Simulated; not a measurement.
# Sb (honeycomb multilayer): converging the G0W0 gap

Wanted: a G0W0 gap for Sb (honeycomb multilayer) that is converged in bands and cutoff, or an estimate of the limit.

Main program and level: unnamed code; G0W0 on PBE, plane waves, PAW; PAW set soft_1.

## Step 1: The starting structure

The cell holds 6 atoms: 6 Sb. Its edges and angles: a = 4.079 Å, b = 4.079 Å, c = 49.100 Å, α = 90.0°, β = 90.0°, γ = 120.0°. Regions: layer 1 (Sb-hc), 2 atoms (2 Sb); layer 2 (Sb-hc), 2 atoms (2 Sb); layer 3 (Sb-hc), 2 atoms (2 Sb). Vacuum lies along c.

The structure was relaxed with PBE-D3(BJ). The runs that relaxed it are not among those shown. Spin-orbit coupling is left out unless a step names it. The Coulomb interaction is cut off across the vacuum.

## Step 2: 346 empty bands, screening to 36 eV

Now the one-shot GW correction: screening in the RPA, then the self-energy of the levels asked for. This step takes PAW set soft_1 files.

File input.yaml:

```yaml
crystal:
  lattice:
    - [4.0788633379, 0.0, 0.0]
    - [-2.0394316689, 3.5323992692, 0.0]
    - [0.0, 0.0, 49.1]
  atoms:
    - { symbol: Sb, position: [0.3333333333, 0.6666666667, 0.4016049254] }
    - { symbol: Sb, position: [0.6666666667, 0.3333333333, 0.3681037913] }
    - { symbol: Sb, position: [0.6666666667, 0.3333333333, 0.5167586587] }
    - { symbol: Sb, position: [0.3333333333, 0.6666666667, 0.4832413413] }
    - { symbol: Sb, position: [0.3333333333, 0.6666666667, 0.6318962087] }
    - { symbol: Sb, position: [0.6666666667, 0.3333333333, 0.5983950746] }
  periodic: [true, true, false]
kpoints:
  mp_grid: { grid: [3, 3, 1] }
hamiltonian:
  xc: pbe
  pseudopotentials: { kind: paw, paw: { folder: soft_1 } }
scf:
  occupations: { method: fixed }
gw:
  n_empty_bands: 346
  ecut_chi: 36
  qp_bands: [v2, c2]
  qp_kpoints: band_edges
  screening: { model: contour_deformation }
```

The run is started by

```console
> dft run input.yaml --threads 4 --pin off --max-ram 17510MiB --backend cpu --events-out ev --progress --plain --runs-dir out
```

Numbers of over 12 decimals in the logs are rounded to 6 here.

What it wrote:

```text
Engine: dft, aarch64-unknown-linux-gnu
Pseudopotentials: kind: paw
Pseudopotential: Sb, paw, valence charge 15, recommended cutoff 420 eV (normal), soft_1/Sb.paw
Functional definition: PBE
  parameter kappa = 0.804
  parameter beta = 0.066725
  exchange = pbe_x(kappa = kappa, mu = beta*pi^2/3)
  correlation = pbe_c(beta = beta)
Crystal: 6 atoms, lattice volume = 707.441 Å³
Basis set: ecut = 420 eV, 13773 PW (Γ)
Bands: 54, of which v1, the nominal top of the filled ones, is band 45 counted from 1 (44 counted from 0)
Symmetry: 12 space group operations
Space group: P-3m1 (ITA 164), of the structure as read, at distance tolerance 8.9e-5 Å
k-points: 3 of 9
Non-local potential: Sb, projectors of the file, l = 0: 2, l = 1: 2, l = 2: 2, l = 3: 1
PAW form: soft (Blöchl's): semilocal exchange-correlation on the pseudo side does not see the compensation charge
PAW one-centre angular grid: Sb, 590 points (default); XC on 64 Gauss nodes
Initial density: superposition of atomic densities (neutral atoms: chi_scale 0, normalization atom)
Initial wavefunctions: pseudopotential atomic-orbital guess
Functional: x = pbe(κ = 0.804, μ = 0.219515), c = pbe(β = 0.066725)
iter 1 solved again at ethr=1.02e-3 eV; its pass at ethr=3.10e-3 eV (dr2=9.21e-1 eV) is discarded
SCF iter   1: F=—  HF=-38905.871138 eV  |F-HF|=—  |Δ(HF+E_count)|=         —  Δρ=1.07e-2  dr2=9.21e-1  ethr=1.02e-3  ⟨swp⟩=2.0  Hψ=792  notcnv=0  defer=20
preconditioner: auto → Resta (q_TF=auto, 1.935 Å⁻¹)  ε∞=2.1  [insulator: Δε(μ)=0.739 eV  Ē_g=7.294 eV  n_scr=96 (ndim 8)  ℏωp=7.6 eV  f_vac=0.650  ε∞_Penn≈2.1  vacuum switching on, ρ_ref=3.9e-3 e/Å³]
SCF iter   2: F=—  HF=-38905.769940 eV  |F-HF|=—  |Δ(HF+E_count)|=   1.01e-1  Δρ=5.89e-3  dr2=2.64e-1  ethr=1.02e-3  ⟨swp⟩=2.0  Hψ=193  notcnv=0  defer=21
SCF iter   3: F=—  HF=-38905.754941 eV  |F-HF|=—  |Δ(HF+E_count)|=   1.50e-2  Δρ=9.75e-4  dr2=4.89e-2  ethr=2.93e-4  ⟨swp⟩=3.7  Hψ=283  notcnv=0  defer=21
SCF iter   4: F=—  HF=-38905.752842 eV  |F-HF|=—  |Δ(HF+E_count)|=   2.10e-3  Δρ=6.79e-4  dr2=2.28e-2  ethr=5.44e-5  ⟨swp⟩=3.7  Hψ=207  notcnv=0  defer=21
SCF iter   5: F=—  HF=-38905.752359 eV  |F-HF|=—  |Δ(HF+E_count)|=   4.83e-4  Δρ=2.32e-4  dr2=1.44e-3  ethr=2.53e-5  ⟨swp⟩=2.3  Hψ=214  notcnv=0  defer=21
SCF iter   6: F=—  HF=-38905.752627 eV  |F-HF|=—  |Δ(HF+E_count)|=   2.68e-4  Δρ=8.52e-5  dr2=4.05e-4  ethr=1.60e-6  ⟨swp⟩=2.7  Hψ=224  notcnv=0  defer=20
SCF iter   7: F=—  HF=-38905.752657 eV  |F-HF|=—  |Δ(HF+E_count)|=   3.01e-5  Δρ=1.70e-5  dr2=4.76e-6  ethr=4.50e-7  ⟨swp⟩=2.3  Hψ=202  notcnv=0  defer=20
SCF iter   8: F=—  HF=-38905.752658 eV  |F-HF|=—  |Δ(HF+E_count)|=   1.17e-6  Δρ=5.69e-6  dr2=1.20e-6  ethr=5.29e-9  ⟨swp⟩=3.3  Hψ=373  notcnv=0  defer=19
SCF iter   9: F=-38905.752658 eV  HF=-38905.752658 eV  |F-HF|=1.82e-8  |Δ(HF+E_count)|=   3.67e-7  Δρ=1.62e-6  dr2=7.27e-8  ethr=1.11e-10  ⟨swp⟩=15.0  Hψ=920  notcnv=0
SCF 1 converged in 9 iterations: F = -38905.752658 eV  dr2 = 7.27e-8
  greatest PAW one-centre occupation: 0.995 electrons in one spin orbital (limit 2), on the Sb atom at site 3 (counted from 0), in its partial waves of l = 2
NSCF: frozen V_eff on 3 k-points
G₀W₀ screening: q 1/3
[... further progress lines ...]
NSCF: frozen V_eff on 1 k-points
SCF converged after 9 iterations
Free energy (F): -38905.752658 eV
Harris-Foulkes:  -38905.752658 eV  (|F-HF|=1.82e-8)
Internal energy: -38905.752658 eV  (E = F + TS)
E sigma→0 (E₀):  -38905.752658 eV
Fermi energy:    -4.511248 eV
--- Per-component energies (eV) ---
  E_band       = -2254.205585
  E_kinetic    = 977.520753
  E_local      = -359891.317726  (includes V_loc(G=0)·N_el)
  E_nonlocal   = 2339.448288
  E_hartree    = 178502.884944
  E_xc         = -590.989679
  E_vxc        = -541.316105  (∫ρ·V_xc dr)
  E_paw        = -27262.778196  (= ΣΔE_a)
  E_vpaw       = -2144.248791  (= ΣTr[D̂ρ^β])
  E_aug_tail   = 0.000826  (compensation charges beyond the density's cutoff)
  E_ewald      = 167019.478131
  E_smearing   = -0.000000  (= −TS)
  E_closure    = -0.000000  (closes the sum)
  Σ components = -38905.752658   (vs F -38905.752658, Δ=0.00e0)
--- Band table (eV) ---
  k-point 0: bands = [... 41 lower, -4.5584, -4.5293, -4.5293, -4.5112, -3.1121, -2.7475, -2.5373, -1.8824, ... 5 higher]
  k-point 1: bands = [... 41 lower, -5.8759, -5.8471, -5.5438, -5.1052, -3.7577, -3.3389, -2.8950, -1.9540, ... 5 higher]
  k-point 2: bands = [... 41 lower, -6.5061, -6.5061, -6.1406, -6.1406, -3.5720, -3.2357, -2.9019, -1.7097, ... 5 higher]
--- G₀W₀: contour deformation, 7 samples at zero and on the imaginary axis and 1 off it, 9 q-points, 346 empty bands' worth ---
  eigenvalues of the whole cell's RPA ε∞ on this k-mesh (on a slab, of 1 + 4πα/V) = 1.2889, 11.9021, 11.9021; static W/v taken at q = 0 is 0.153099
  gw.qp_kpoints: band_edges: 3 of 3 stored k-points solved, in 1 pass; an edge of the gap read off the rows below is read off those points alone
    ik  band        ε_KS         Σx   Σc(E_QP)       V_xc       Z   E_QP_lin       E_QP  E_QP is
     0    44     -4.5293   -15.3719     1.6638   -13.8614  0.7258    -4.3765    -4.3759  root
     0    45     -4.5112   -12.3005     0.7151   -11.9414  0.7352    -4.1574    -4.1553  root
     0    46     -3.1121    -9.0329    -3.4630   -12.8242  0.7370    -2.7805    -2.7839  root
     0    47     -2.7475    -8.8377    -3.7359   -13.1126  0.7252    -2.1953    -2.2084  root
     1    44     -5.5438   -13.8022     1.5695   -12.2768  0.7100    -5.4997    -5.4996  root
     1    45     -5.1052   -13.8013     1.2413   -12.7804  0.7215    -4.8866    -4.8848  root
     1    46     -3.7577    -7.3104    -3.0557   -10.4667  0.7413    -3.6568    -3.6570  root
     1    47     -3.3389    -7.3962    -3.2273   -10.8433  0.7296    -3.1173    -3.1192  root
     2    44     -6.1406   -14.2305     1.7837   -12.5479  0.7052    -6.0401    -6.0396  root
     2    45     -6.1406   -14.2305     1.7837   -12.5479  0.7052    -6.0401    -6.0396  root
     2    46     -3.5720    -6.5317    -3.0983    -9.7124  0.7362    -3.4895    -3.4897  root
     2    47     -3.2357    -6.7512    -3.1952   -10.1026  0.7220    -3.0778    -3.0795  root
```

It took 49 s on 4 threads of Arm Neoverse V1, shared host; peak memory 2.6 GiB; 3.1 min of CPU time.

Numbers from this step:

```
bands summed                                 : 391
plane waves in the screening matrix          : 283
q-points in the mesh                         : 9
G0W0 gap on the mesh                         : 0.4982 eV
k of the valence top                         : 0, 0, 0
k of the conduction bottom                   : 0, 0.3333, 0
starting gap on the mesh                     : 0.7536 eV
Z at the valence top                         : 0.7352
Z at the conduction bottom                   : 0.7413
least direct G0W0 gap on the computed points : 1.228 eV
```

The gap on the mesh goes from 0.75 eV to 0.50 eV, a correction of −0.26 eV. Between the two edge states, bare exchange in place of the xc potential would open the gap by 3.52 eV, and correlation takes back 3.77 eV.

## Step 3: 841 empty bands, screening to 65 eV

Bands and screening cutoff are moved together, since each hides the error of the other.

Edit input.yaml of step 2 so:

```diff
@@ -20,5 +20,6 @@
   occupations: { method: fixed }
+  convergence: { dr2_threshold: 1.0e-10 }
 gw:
-  n_empty_bands: 346
-  ecut_chi: 36
+  n_empty_bands: 841
+  ecut_chi: 65.0
   qp_bands: [v2, c2]
```

What it wrote:

```text
[...]
Crystal: 6 atoms, lattice volume = 707.441 Å³
Basis set: ecut = 420 eV, 13773 PW (Γ)
Bands: 54, of which v1, the nominal top of the filled ones, is band 45 counted from 1 (44 counted from 0)
[... 1 set-up line as in the run before ...]
[...]
k-points: 3 of 9
[...]
SCF iter  12: F=-38905.752658 eV  HF=-38905.752658 eV  |F-HF|=2.04e-10  |Δ(HF+E_count)|=  1.16e-10  Δρ=3.00e-8  dr2=5.72e-12  ethr=1.00e-12  ⟨swp⟩=16.3  Hψ=813  notcnv=0
SCF 1 converged in 12 iterations: F = -38905.752658 eV  dr2 = 5.72e-12
[...]
NSCF: frozen V_eff on 3 k-points
G₀W₀ screening: q 1/3
[... further progress lines ...]
[...]
SCF converged after 12 iterations
Free energy (F): -38905.752658 eV
[...]
Internal energy: -38905.752658 eV  (E = F + TS)
E sigma→0 (E₀):  -38905.752658 eV
Fermi energy:    -4.511340 eV
[...]
--- Band table (eV) ---
  k-point 0: bands = [... 41 lower, -4.5585, -4.5294, -4.5294, -4.5113, -3.1121, -2.7476, -2.5374, -1.8825, ... 5 higher]
  k-point 1: bands = [... 41 lower, -5.8760, -5.8472, -5.5439, -5.1053, -3.7577, -3.3390, -2.8951, -1.9541, ... 5 higher]
  k-point 2: bands = [... 41 lower, -6.5062, -6.5062, -6.1407, -6.1407, -3.5721, -3.2358, -2.9020, -1.7098, ... 5 higher]
[...]
bands read: the sum over 886 bands ends inside a degenerate multiplet in 1 slot, whose members it reads at an even weight; the widest, k=0: bands 886 to 887 (counted from 1) at 1/2 each
[...]
0    44     -4.5294   -15.3719     1.3067   -13.8614  0.7218    -4.7342    -4.7331  root
     0    45     -4.5113   -12.3005     0.4274   -11.9414  0.7319    -4.4432    -4.4430  root
     0    46     -3.1121    -9.0329    -3.7286   -12.8242  0.7352    -3.0493    -3.0495  root
     0    47     -2.7476    -8.8376    -4.0019   -13.1126  0.7230    -2.4724    -2.4745  root
     1    44     -5.5439   -13.8022     1.2925   -12.2768  0.7082    -5.7793    -5.7768  root
     1    45     -5.1053   -13.8013     0.9377   -12.7804  0.7189    -5.1887    -5.1885  root
     1    46     -3.7577    -7.3105    -3.2375   -10.4668  0.7401    -3.8388    -3.8390  root
     1    47     -3.3390    -7.3962    -3.4197   -10.8433  0.7283    -3.3115    -3.3116  root
     2    44     -6.1407   -14.2305     1.5007   -12.5479  0.7029    -6.3238    -6.3227  root
     2    45     -6.1407   -14.2305     1.5007   -12.5479  0.7029    -6.3238    -6.3227  root
     2    46     -3.5721    -6.5318    -3.2517    -9.7124  0.7353    -3.6430    -3.6432  root
     2    47     -3.2358    -6.7512    -3.3578   -10.1026  0.7213    -3.2421    -3.2421  root
```

Elapsed: 3.9 min, on 4 threads; peak memory 6.6 GiB; 15 min of CPU time.

This step gave:

```
bands summed                                 : 886
plane waves in the screening matrix          : 875
q-points in the mesh                         : 9
G0W0 gap on the mesh                         : 0.6040 eV
k of the valence top                         : 0, 0, 0
k of the conduction bottom                   : 0, 0.3333, 0
starting gap on the mesh                     : 0.7536 eV
Z at the valence top                         : 0.7319
Z at the conduction bottom                   : 0.7401
least direct G0W0 gap on the computed points : 1.349 eV
```

Against the run with 3×3×1 mesh, 346 empty bands, screening to 36 eV, PAW set soft_1 files, the gap moves by +0.11 eV.

## Step 4: Side by side

Times are wall times on 4 threads of Arm Neoverse V1, shared host, good to a factor of about two.

```csv
mesh,files,frequency,bands summed,cutoff (eV),start (eV),G0W0 (eV),time,host memory (GiB)
3×3×1,PAW set soft_1,contour deformation,391,36,0.754,0.498,49 s,2.6
3×3×1,PAW set soft_1,contour deformation,886,65,0.754,0.604,3.9 min,6.6
```

How the two edges are built up, in eV (the quasiparticle level is the starting level plus Σx plus Σc less Vxc):

```csv
run,edge,start,Σx,Σc,Vxc,Z,QP
391 bands,valence top,-4.51,-12.30,0.72,-11.94,0.74,-4.16
391 bands,conduction bottom,-3.76,-7.31,-3.06,-10.47,0.74,-3.66
886 bands,valence top,-4.51,-12.30,0.43,-11.94,0.73,-4.44
886 bands,conduction bottom,-3.76,-7.31,-3.24,-10.47,0.74,-3.84
```

## Step 5: What came out

```yaml
391_bands_36_ev: 0.498 eV
886_bands_65_ev: 0.604 eV
estimated_limit_in_bands_and_cutoff: 0.69 eV
mesh_and_start: 3×3×1, PBE
```

**Reading.** A line in one over the bands through the two rungs gives 0.69 eV, +0.08 eV from the top rung; with two points alone it is an unchecked estimate. The rungs stand 0.19 eV (391 bands) and 0.08 eV (886 bands) from it. From 391 to 886 bands the gap moves by +0.11 eV while the time grows 4.7-fold. Σc changes by −0.29 eV at the valence top and −0.18 eV at the conduction bottom, so the levels themselves move more than the gap between them. The 3×3×1 mesh misses a band edge: over a band path and its finer mesh (run apart) the PBE gap is 0.66 eV, so the G0W0 gap over the zone may lie about 0.09 eV below its value on the mesh. The mesh in the plane is coarse for a sheet; gap and any exciton binding can still move on denser ones. The many-body steps are scalar-relativistic: spin-orbit coupling is not in them.

[Paths, hosts, dates, memory and timing lines, banners, echoed tables and standing remarks are left out of the program output.]

[Logs are printed without paths, hosts, clocks, repeated set-up lines and the standing remarks that a program may print on its own settings, such as how far it seeks lower states.]

[Runs of the session that timed out or met a known fault of the program may be left out.]

[Cells called generated may have been cut or substituted from an entry of the Crystallography Open Database or the Materials Project.]

[Hosts, paths, dates, database ids (printed as entryN), source tags and the programs' standing remarks are cut or masked in the printed files.]
